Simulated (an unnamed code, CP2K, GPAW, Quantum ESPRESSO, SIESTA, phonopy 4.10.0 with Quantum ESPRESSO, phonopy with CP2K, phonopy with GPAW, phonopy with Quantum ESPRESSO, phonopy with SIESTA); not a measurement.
**LaInSe3 (Pm-3m): frozen phonons in the unit cell**

Is this structure of LaInSe3 (Pm-3m) stable at the zone centre, and do the programs agree?

Method: DFT PBEsol, plane waves, GBRV ultrasoft pseudopotentials (first level), in Quantum ESPRESSO 7.5.

The structure was built from a prototype and need not be the compound's stable phase.

## Step 1: The structure

Symmetry: Pm-3m, No. 221, cubic system. Conventional cell: a = 5.393 Å, b = 5.393 Å, c = 5.393 Å, α = 90.00°, β = 90.00°, γ = 90.00°. Nearest to La lie 12 Se at 3.81 Å. Nearest to In lie 6 Se at 2.70 Å. Nearest to Se lie 2 In at 2.70 Å and 4 La at 3.81 Å. Farther neighbours and most contacts between anions are not listed.

## Step 2: A probe with smearing

A cheap run with smearing and empty bands tells whether the crystal has a gap, which sets the smearing width and the k meshes later on.

This step: DFT PBEsol, scalar-relativistic, plane waves, PAW; PAW set soft_1 (unnamed code).

Input file input.yaml:

```yaml
crystal:
  lattice:
    - [5.3932, 0.0, 0.0]
    - [0.0, 5.3932, 0.0]
    - [0.0, 0.0, 5.3932]
  atoms:
    - { symbol: La, position: [0.0, 0.0, 0.0] }
    - { symbol: In, position: [0.5, 0.5, 0.5] }
    - { symbol: Se, position: [0.5, 0.5, 0.0] }
    - { symbol: Se, position: [0.5, 0.0, 0.5] }
    - { symbol: Se, position: [0.0, 0.5, 0.5] }
kpoints:
  mp_grid: { grid: [4, 4, 4] }
hamiltonian:
  xc: pbesol
  pseudopotentials: { kind: paw, paw: { folder: soft_1 }, xc_functional: pbe }
scf:
  occupations: { method: gaussian, width: 0.1 }
output:
  forces: true
  stress: true
  eigenvalues: true
```

Started as:

```bash
dft run input.yaml --threads 4 --pin off --max-ram 9216MiB --backend cpu --events-out ev --progress --plain --runs-dir out
```

Numbers of over 12 decimals in the logs are rounded to 6 here.

Output:

```text
Engine: dft, aarch64-unknown-linux-gnu
Pseudopotentials: kind: paw
Pseudopotential: La, paw, valence charge 11, recommended cutoff 420 eV (normal), soft_1/La.paw
Pseudopotential: In, paw, valence charge 13, recommended cutoff 420 eV (normal), soft_1/In.paw
Pseudopotential: Se, paw, valence charge 16, recommended cutoff 420 eV (normal), soft_1/Se.paw
Functional definition: PBEsol
  exchange = pbesol_x
  correlation = pbesol_c
Crystal: 5 atoms, lattice volume = 156.870 Å³
Basis set: ecut = 420 eV, 3071 PW (Γ), exchange–correlation on 80×80×80 points (8 copies of the dense FFT grid, shifted against one another)
Bands: 44, of which v1, the nominal top of the filled ones, is band 36 counted from 1 (35 counted from 0)
Symmetry: 48 space group operations
Space group: Pm-3m (ITA 221), of the structure as read, at distance tolerance 5.4e-5 Å
k-points: 10 of 64
[...]
--- Forces (eV/Å), atoms counted from 1 ---
  atom   1  La    -0.00000000     0.00000000     0.00000000
  atom   2  In     0.00000000     0.00000000     0.00000000
  atom   3  Se     0.00000000    -0.00000000     0.00000000
  atom   4  Se    -0.00000000    -0.00000000    -0.00000000
  atom   5  Se     0.00000000     0.00000000    -0.00000000
  max |Σ_I F_I| component: 5.77e-29 eV/Å
--- Stress (GPa, compression-positive) ---
       -6.505677       0.000000       0.000000
        0.000000      -6.505677       0.000000
        0.000000       0.000000      -6.505677
  P = ⅓ Tr σ = -6.5057 GPa (-65.057 kbar)
--- Band table (eV; the first three rows and the last of 10) ---
  k-point 0: bands = [... 32 lower, 6.1006, 6.1006, 6.5543, 6.5543, 6.5543, 7.8229, 7.8620, 7.8620, ... 4 higher]
  k-point 1: bands = [... 32 lower, 5.8475, 5.8475, 6.3360, 6.3360, 7.2592, 7.8082, 7.8154, 7.8297, ... 4 higher]
  k-point 2: bands = [... 32 lower, 5.6453, 5.6453, 6.1186, 6.1186, 7.7745, 7.8085, 7.8103, 7.8176, ... 4 higher]
  k-point 9: bands = [... 32 lower, 6.8895, 7.1304, 7.1304, 7.1304, 7.8033, 7.8033, 7.8033, 7.8292, ... 4 higher]
[key lines of the parts left out:]
SCF converged after 14 iterations
Free energy (F): -27962.880096 eV
Fermi energy:    7.181174 eV
```

Wall time 2.8 s (4 threads of Arm Neoverse V1, shared host); peak memory 0.53 GiB.

Worked out from the results:

- pressure: -6.506 GPa
- volume per atom: 31.37 Å³
- gap on the k-mesh: 0 eV

No gap opens on this mesh, so smearing is kept; the start stands at -6.5 GPa.

## Step 3: The level's own cell, Quantum ESPRESSO PBEsol

A level has its own equilibrium cell, which is sought here; levels that aren't relaxed below take the first one's cell. Plane waves with GBRV ultrasoft potentials: the basis doesn't move with the atoms and converges with the cutoff.

This step: DFT PBEsol, plane waves, GBRV ultrasoft pseudopotentials (Quantum ESPRESSO 7.5).

Input file relax.py:

```python
import os
import numpy as np
from ase.io import read, write
from ase.calculators.espresso import Espresso, EspressoProfile
from ase.constraints import FixSymmetry
from ase.optimize import BFGS
from ase.filters import FrechetCellFilter

def calculator(label):
    return Espresso(profile=EspressoProfile(command='mpirun -n 4 pw.x -nk 4', pseudo_dir=os.path.abspath('pseudo')), directory=label,
                    pseudopotentials={'La': 'La.upf', 'In': 'In.upf', 'Se': 'Se.upf'}, kpts=(8, 8, 8),
                    input_data=dict(ecutwfc=54.0, ecutrho=324.0, occupations='smearing', smearing='fd', degauss=0.00735, conv_thr=1e-10,
                                    mixing_beta=0.7, electron_maxstep=200, tprnfor=True, tstress=True, disk_io='none'))

atoms = read('POSCAR')
atoms.set_constraint(FixSymmetry(atoms, symprec=1e-3))
atoms.calc = calculator('relax')
opt = BFGS(FrechetCellFilter(atoms), trajectory='relax.traj')
if not opt.run(fmax=0.002, steps=80):
    raise RuntimeError('relaxation not converged')
print('cell', atoms.cell.cellpar().round(4), 'volume per atom', round(atoms.get_volume() / len(atoms), 4))
```

Input file POSCAR:

```
La In Se
 1.0000000000000000
     5.3932000000000002    0.0000000000000000    0.0000000000000000
     0.0000000000000000    5.3932000000000002    0.0000000000000000
     0.0000000000000000    0.0000000000000000    5.3932000000000002
 La  In  Se 
   1   1   3
Direct
  0.0000000000000000  0.0000000000000000  0.0000000000000000
  0.5000000000000000  0.5000000000000000  0.5000000000000000
  0.5000000000000000  0.5000000000000000  0.0000000000000000
  0.5000000000000000  0.0000000000000000  0.5000000000000000
  0.0000000000000000  0.5000000000000000  0.5000000000000000
```

Started as:

```bash
python relax.py
```

Output:

```text
[clock times left out]
Step          Energy          fmax
BFGS:    0    -4973.324236        1.280841
BFGS:    1    -4973.392151        1.198932
BFGS:    2    -4973.802194        0.114624
BFGS:    3    -4973.804976        0.021533
BFGS:    4    -4973.805109        0.000300
cell [ 5.1445  5.1445  5.1445 90.     90.     90.    ] volume per atom 27.23
```

Step by step:

| step | energy less that of the first step (eV) | volume (Å³) |
| --- | --- | --- |
| 1 | 0.0000 | 156.87 |
| 2 | -0.0679 | 155.16 |
| 3 | -0.4780 | 137.61 |
| 4 | -0.4807 | 135.88 |
| 5 | -0.4809 | 136.15 |

| conventional cell, symmetrised | before | after | change |
| --- | --- | --- | --- |
| a (Å) | 5.393 | 5.144 | -4.6 % |
| b (Å) | 5.393 | 5.144 | -4.6 % |
| c (Å) | 5.393 | 5.144 | -4.6 % |
| volume (Å³/atom) | 31.37 | 27.23 | -13.2 % |

Final coordinates:

```
CELL_PARAMETERS angstrom
5.14446 0.00000 0.00000
0.00000 5.14446 0.00000
0.00000 0.00000 5.14446
ATOMIC_POSITIONS crystal
La 0.00000 0.00000 0.00000
In 0.50000 0.50000 0.50000
Se 0.50000 0.50000 0.00000
Se 0.50000 0.00000 0.50000
Se 0.00000 0.50000 0.50000
```

Worked out from the results:

```yaml
volume_per_atom: 27.23 Å³
```

The cutoff is raised for this step, since the stress converges more slowly than the forces and a low one would shrink the cell.

## Step 4: Displaced cells, Quantum ESPRESSO PBEsol (own cell)

At the zone centre all cells move alike, so single atoms of the unit cell are moved, by 0.02 Å along the few directions that symmetry leaves unlike.

Input file forces.py:

```python
import os
import numpy as np
from ase.io import read, write
from ase.calculators.espresso import Espresso, EspressoProfile
from glob import glob

def calculator(label):
    return Espresso(profile=EspressoProfile(command='mpirun -n 4 pw.x -nk 4', pseudo_dir=os.path.abspath('pseudo')), directory=label,
                    pseudopotentials={'La': 'La.upf', 'In': 'In.upf', 'Se': 'Se.upf'}, kpts=(8, 8, 8),
                    input_data=dict(ecutwfc=40.0, ecutrho=240.0, occupations='smearing', smearing='fd', degauss=0.00735, conv_thr=1e-10,
                                    mixing_beta=0.7, electron_maxstep=200, tprnfor=True, tstress=False, disk_io='none'))

forces = []
for name in sorted(glob('POSCAR-*')):
    atoms = read(name, format='vasp')
    atoms.calc = calculator(name.replace('POSCAR', 'disp'))
    forces.append(atoms.get_forces())
    print(name, 'energy', round(atoms.get_potential_energy(), 6), 'eV  largest force', round(float(abs(forces[-1]).max()), 5), 'eV/A', flush=True)
np.save('forces.npy', np.array(forces))
```

Input file POSCAR:

```
La In Se
 1.0000000000000000
     5.1444558999999987    0.0000000000000000    0.0000000000000000
     0.0000000000000000    5.1444558999999987    0.0000000000000000
     0.0000000000000000    0.0000000000000000    5.1444558999999987
 La  In  Se 
   1   1   3
Direct
  0.0000000000000000  0.0000000000000000  0.0000000000000000
  0.5000000000000000  0.5000000000000000  0.5000000000000000
  0.5000000000000000  0.5000000000000000  0.0000000000000000
  0.5000000000000000  0.0000000000000000  0.5000000000000000
  0.0000000000000000  0.5000000000000000  0.5000000000000000
```

Input file displace.py:

```python
import phonopy
from phonopy.interface.calculator import read_crystal_structure, write_supercells_with_displacements

cell, info = read_crystal_structure('POSCAR', interface_mode='vasp')
ph = phonopy.Phonopy(cell, supercell_matrix=[1, 1, 1], primitive_matrix='P')
ph.generate_displacements(distance=0.02)
write_supercells_with_displacements('vasp', ph.supercell, ph.supercells_with_displacements)
ph.save('phonopy_disp.yaml')
print(len(ph.supercells_with_displacements), 'displaced supercells of', len(ph.supercell), 'atoms')
```

Started as:

```bash
python displace.py
python forces.py
```

Output:

```text
POSCAR-001 energy -4973.750592 eV  largest force 0.04885 eV/A
POSCAR-002 energy -4973.748395 eV  largest force 0.22113 eV/A
POSCAR-003 energy -4973.748879 eV  largest force 0.19898 eV/A
```

The largest force components lie between 0.049 and 0.22 eV/Å. The forces are taken at 40 Ry, well under the cutoff of the relaxation, so they carry a larger basis error.

## Step 5: From forces to phonons, Quantum ESPRESSO PBEsol (own cell)

Forces over shifts give the constants, symmetry fills in the rest, and the drift of the forces is removed so that the acoustic modes vanish at Γ.

Input file phonons.py:

```python
import numpy as np
import phonopy

ph = phonopy.load('phonopy_disp.yaml', produce_fc=False, is_nac=False)
f = np.load('forces.npy')
ph.forces = f - f.mean(axis=1, keepdims=True)
ph.produce_force_constants()
ph.symmetrize_force_constants()
ph.run_qpoints([[0, 0, 0]])
print('THz', np.round(ph.qpoints.frequencies[0], 3))
ph.set_irreps([0, 0, 0], degeneracy_tolerance=0.05)
ph.show_irreps()
```

Started as:

```bash
python phonons.py
```

Output:

```text
THz [-3.104 -3.104 -3.104 -2.656 -2.656 -2.656 -0.35  -0.35  -0.35  -0.
  0.     0.     7.932  7.932  7.932]

-------------------------------
  Irreducible representations
-------------------------------
q-point: [0. 0. 0.]
Point group: m-3m
Point group at q-point: m-3m

Original rotation matrices:

     1         2         3         4         5         6
 --------  --------  --------  --------  --------  --------
  1  0  0  -1  0  0   0 -1  0   0  1  0  -1  0  0   1  0  0
  0  1  0   0 -1  0   1  0  0  -1  0  0   0 -1  0   0  1  0
  0  0  1   0  0 -1   0  0  1   0  0 -1   0  0  1   0  0 -1

     7         8         9        10        11        12
 --------  --------  --------  --------  --------  --------
  0  1  0   0 -1  0   1  0  0  -1  0  0   0 -1  0   0  1  0
 -1  0  0   1  0  0   0 -1  0   0  1  0  -1  0  0   1  0  0
  0  0  1   0  0 -1   0  0 -1   0  0  1   0  0 -1   0  0  1

    13        14        15        16        17        18
 --------  --------  --------  --------  --------  --------
 -1  0  0   1  0  0   0  1  0   0 -1  0   0  0  1   0  0 -1
  0  1  0   0 -1  0   1  0  0  -1  0  0   1  0  0  -1  0  0
  0  0 -1   0  0  1   0  0 -1   0  0  1   0  1  0   0 -1  0

    19        20        21        22        23        24
 --------  --------  --------  --------  --------  --------
  0  0  1   0  0 -1   0  0  1   0  0 -1   0  0  1   0  0 -1
  0 -1  0   0  1  0  -1  0  0   1  0  0   0  1  0   0 -1  0
  1  0  0  -1  0  0   0 -1  0   0  1  0  -1  0  0   1  0  0

    25        26        27        28        29        30
 --------  --------  --------  --------  --------  --------
  0  0 -1   0  0  1   0  0 -1   0  0  1   0  0 -1   0  0  1
  1  0  0  -1  0  0   0 -1  0   0  1  0  -1  0  0   1  0  0
  0 -1  0   0  1  0  -1  0  0   1  0  0   0  1  0   0 -1  0

    31        32        33        34        35        36
 --------  --------  --------  --------  --------  --------
  0  0 -1   0  0  1   0  1  0   0 -1  0   1  0  0  -1  0  0
[...]
37        38        39        40        41        42
 --------  --------  --------  --------  --------  --------
[...]
43        44        45        46        47        48
 --------  --------  --------  --------  --------  --------
[...]
Transformation matrix:

 1.000  0.000  0.000
 0.000  1.000  0.000
 0.000  0.000  1.000

Rotation matrices after transformation matrix:

     E         i        C4        S4       C4^2       sgh
 --------  --------  --------  --------  --------  --------
[...]
C4        S4       C4^2       sgh       C2        sgd
 --------  --------  --------  --------  --------  --------
[...]
C4^2       sgh       C2        sgd       C3        S6
 --------  --------  --------  --------  --------  --------
[...]
C2        sgd       C3        S6        C4        S4
 --------  --------  --------  --------  --------  --------
[...]
C3        S6        C2        sgd       C3        S6
 --------  --------  --------  --------  --------  --------
[...]
C4        S4        C3        S6        C4        S4
 --------  --------  --------  --------  --------  --------
[...]
0  1  0   0 -1  0   0  0  1   0  0 -1   0  0  1   0  0 -1
  1  0  0  -1  0  0   1  0  0  -1  0  0   0 -1  0   0  1  0

    C3        S6        C2        sgd       C3        S6
 --------  --------  --------  --------  --------  --------
  0 -1  0   0  1  0  -1  0  0   1  0  0   0 -1  0   0  1  0
  0  0  1   0  0 -1   0  0  1   0  0 -1   0  0 -1   0  0  1
 -1  0  0   1  0  0   0  1  0   0 -1  0   1  0  0  -1  0  0

    C2        sgd       C3        S6        C4        S4
 --------  --------  --------  --------  --------  --------
 -1  0  0   1  0  0   0  1  0   0 -1  0   1  0  0  -1  0  0
  0  0 -1   0  0  1   0  0 -1   0  0  1   0  0 -1   0  0  1
  0 -1  0   0  1  0  -1  0  0   1  0  0   0  1  0   0 -1  0

Character table:

  1 (  -3.104): T1u
    ( 3,   0.0) ( 3, 180.0) ( 1,   0.0) ( 1, 180.0) ( 1, 180.0) ( 1,   0.0)
    ( 1,   0.0) ( 1, 180.0) ( 1, 180.0) ( 1,   0.0) ( 1, 180.0) ( 1,   0.0)
    ( 1, 180.0) ( 1,   0.0) ( 1, 180.0) ( 1,   0.0) ( 0,   0.0) ( 0,   0.0)
    ( 1, 180.0) ( 1,   0.0) ( 0,   0.0) ( 0,   0.0) ( 1,   0.0) ( 1, 180.0)
    ( 0,   0.0) ( 0,   0.0) ( 1, 180.0) ( 1,   0.0) ( 0,   0.0) ( 0,   0.0)
    ( 1,   0.0) ( 1, 180.0) ( 0,   0.0) ( 0,   0.0) ( 1,   0.0) ( 1, 180.0)
    ( 0,   0.0) ( 0,   0.0) ( 1, 180.0) ( 1,   0.0) ( 0,   0.0) ( 0,   0.0)
    ( 1, 180.0) ( 1,   0.0) ( 0,   0.0) ( 0,   0.0) ( 1,   0.0) ( 1, 180.0)

  4 (  -2.656): T2u
    ( 3,   0.0) ( 3, 180.0) ( 1, 180.0) ( 1,   0.0) ( 1, 180.0) ( 1,   0.0)
    ( 1, 180.0) ( 1,   0.0) ( 1, 180.0) ( 1,   0.0) ( 1,   0.0) ( 1, 180.0)
    ( 1, 180.0) ( 1,   0.0) ( 1,   0.0) ( 1, 180.0) ( 0,   0.0) ( 0,   0.0)
    ( 1,   0.0) ( 1, 180.0) ( 0,   0.0) ( 0,   0.0) ( 1, 180.0) ( 1,   0.0)
    ( 0,   0.0) ( 0,   0.0) ( 1,   0.0) ( 1, 180.0) ( 0,   0.0) ( 0,   0.0)
    ( 1, 180.0) ( 1,   0.0) ( 0,   0.0) ( 0,   0.0) ( 1, 180.0) ( 1,   0.0)
    ( 0,   0.0) ( 0,   0.0) ( 1,   0.0) ( 1, 180.0) ( 0,   0.0) ( 0,   0.0)
    ( 1,   0.0) ( 1, 180.0) ( 0,   0.0) ( 0,   0.0) ( 1, 180.0) ( 1,   0.0)

  7 (  -0.350): T1u
[...]
10 (  -0.000): T1u
[...]
13 (   7.932): T1u
    ( 3,   0.0) ( 3, 180.0) ( 1,   0.0) ( 1, 180.0) ( 1, 180.0) ( 1,   0.0)
    ( 1,   0.0) ( 1, 180.0) ( 1, 180.0) ( 1,   0.0) ( 1, 180.0) ( 1,   0.0)
    ( 1, 180.0) ( 1,   0.0) ( 1, 180.0) ( 1,   0.0) ( 0,   0.0) ( 0,   0.0)
    ( 1, 180.0) ( 1,   0.0) ( 0,   0.0) ( 0,   0.0) ( 1,   0.0) ( 1, 180.0)
    ( 0,   0.0) ( 0,   0.0) ( 1, 180.0) ( 1,   0.0) ( 0,   0.0) ( 0,   0.0)
    ( 1,   0.0) ( 1, 180.0) ( 0,   0.0) ( 0,   0.0) ( 1,   0.0) ( 1, 180.0)
    ( 0,   0.0) ( 0,   0.0) ( 1, 180.0) ( 1,   0.0) ( 0,   0.0) ( 0,   0.0)
    ( 1, 180.0) ( 1,   0.0) ( 0,   0.0) ( 0,   0.0) ( 1,   0.0) ( 1, 180.0)
```

Worked out from the results:

| Property | Result |
| --- | --- |
| highest optical zone-centre mode (no LO-TO term) | 264.6 cm⁻¹ |
| lowest optical zone-centre mode | -103.5 cm⁻¹ |

No LO-TO term; unit eigenvectors of the mass-weighted matrix. Modes at Γ, with each element's share of the kinetic energy (negative means imaginary):

| mode | frequency (cm⁻¹) | symmetry | La % | In % | Se % |
| --- | --- | --- | --- | --- | --- |
| 1 | -103.5 | T1u | 44 | 2 | 54 |
| 2 | -103.5 | T1u | 44 | 2 | 54 |
| 3 | -103.5 | T1u | 44 | 2 | 54 |
| 4 | -88.6 | T2u | 0 | 0 | 100 |
| 5 | -88.6 | T2u | 0 | 0 | 100 |
| 6 | -88.6 | T2u | 0 | 0 | 100 |
| 7 | -11.7 | T1u | 27 | 45 | 27 |
| 8 | -11.7 | T1u | 27 | 45 | 27 |
| 9 | -11.7 | T1u | 27 | 45 | 27 |
| 10 | 0.0 | T1u | 28 | 23 | 48 |
| 11 | 0.0 | T1u | 28 | 23 | 48 |
| 12 | 0.0 | T1u | 28 | 23 | 48 |
| 13 | 264.6 | T1u | 0 | 29 | 71 |
| 14 | 264.6 | T1u | 0 | 29 | 71 |
| 15 | 264.6 | T1u | 0 | 29 | 71 |

Displacements in mode 1 (-103.5 cm⁻¹), the largest set to 1:
```
La1  0.97 -0.15 -0.01
In2  0.22 -0.03  0.00
Se3 -1.00  0.15  0.00
Se4 -1.00  0.00  0.01
Se5 -0.02  0.15  0.01
```

Displacements in mode 13 (264.6 cm⁻¹), the largest set to 1:
```
La1 -0.01  0.00  0.00
In2 -0.54  0.00  0.00
Se3 -0.10  0.00  0.00
Se4 -0.10  0.00  0.00
Se5  1.00  0.00  0.00
```

The lowest optical mode at Γ is imaginary, 104i cm⁻¹.

## Step 6: The level's own cell, GPAW LDA

A level has its own equilibrium cell, which is sought here; levels that aren't relaxed below take the first one's cell. Plane waves don't move with the atoms and converge with the cutoff; the PAW setups add fixed atomic parts.

This step: DFT LDA, scalar-relativistic, plane waves, GPAW PAW setups (GPAW 26.7.0).

Input file relax.py:

```python
import os
import numpy as np
from ase.io import read, write
from gpaw import GPAW, PW, FermiDirac
from ase.constraints import FixSymmetry
from ase.optimize import BFGS
from ase.filters import FrechetCellFilter

def calculator(label):
    return GPAW(mode=PW(650), xc='LDA', kpts={'size': (8, 8, 8), 'gamma': True}, occupations=FermiDirac(0.1),
                convergence={'forces': 1e-4, 'density': 1e-7}, maxiter=200, txt=label + '.txt')

atoms = read('POSCAR')
atoms.set_constraint(FixSymmetry(atoms, symprec=1e-3))
atoms.calc = calculator('relax')
opt = BFGS(FrechetCellFilter(atoms), trajectory='relax.traj')
if not opt.run(fmax=0.002, steps=80):
    raise RuntimeError('relaxation not converged')
print('cell', atoms.cell.cellpar().round(4), 'volume per atom', round(atoms.get_volume() / len(atoms), 4))
```

POSCAR is that of step 4.

Started as:

```bash
mpirun -n 4 gpaw python relax.py
```

Output:

```text
[clock times left out]
Step          Energy          fmax
BFGS:    0      -25.146205        0.301036
BFGS:    1      -25.149900        0.273741
BFGS:    2      -25.166982        0.010224
BFGS:    3      -25.167009        0.000331
cell [ 5.0975  5.0975  5.0975 90.     90.     90.    ] volume per atom 26.4907
cell [ 5.0975  5.0975  5.0975 90.     90.     90.    ] volume per atom 26.4907
cell [ 5.0975  5.0975  5.0975 90.     90.     90.    ] volume per atom 26.4907
cell [ 5.0975  5.0975  5.0975 90.     90.     90.    ] volume per atom 26.4907
```

Relaxation path:

| step | energy less that of the first step (eV) | volume (Å³) |
| --- | --- | --- |
| 1 | 0.0000 | 136.15 |
| 2 | -0.0037 | 135.80 |
| 3 | -0.0208 | 132.33 |
| 4 | -0.0208 | 132.45 |

| conventional cell, symmetrised | before | after | change |
| --- | --- | --- | --- |
| a (Å) | 5.144 | 5.097 | -0.9 % |
| b (Å) | 5.144 | 5.097 | -0.9 % |
| c (Å) | 5.144 | 5.097 | -0.9 % |
| volume (Å³/atom) | 27.23 | 26.49 | -2.7 % |

Final coordinates:

```cif
data_structure
_symmetry_space_group_name_H-M 'P 1'
_symmetry_Int_Tables_number 1
_cell_length_a 5.0975
_cell_length_b 5.0975
_cell_length_c 5.0975
_cell_angle_alpha 90.000
_cell_angle_beta 90.000
_cell_angle_gamma 90.000
_cell_volume 132.45
loop_
_atom_site_label
_atom_site_type_symbol
_atom_site_fract_x
_atom_site_fract_y
_atom_site_fract_z
_atom_site_occupancy
La1 La 0.00000 0.00000 0.00000 1
In2 In 0.50000 0.50000 0.50000 1
Se3 Se 0.50000 0.50000 0.00000 1
Se4 Se 0.50000 0.00000 0.50000 1
Se5 Se 0.00000 0.50000 0.50000 1
```

Numbers from this step:

```yaml
volume_per_atom: 26.49 Å³
```

Its volume is 2.7 % below that of the first level. The cutoff is raised for this step, since the stress converges more slowly than the forces and a low one would shrink the cell.

(Part 1 of 3 ends here.)

[Host names and launcher messages were left out of these logs when they were recorded.]

[Logs are printed without paths, hosts, clocks, repeated set-up lines and the standing remarks that a program may print on its own settings, such as how far it seeks lower states.]

[Hosts, paths, dates, database ids (printed as entryN), source tags and the programs' standing remarks are cut or masked in the printed files.]
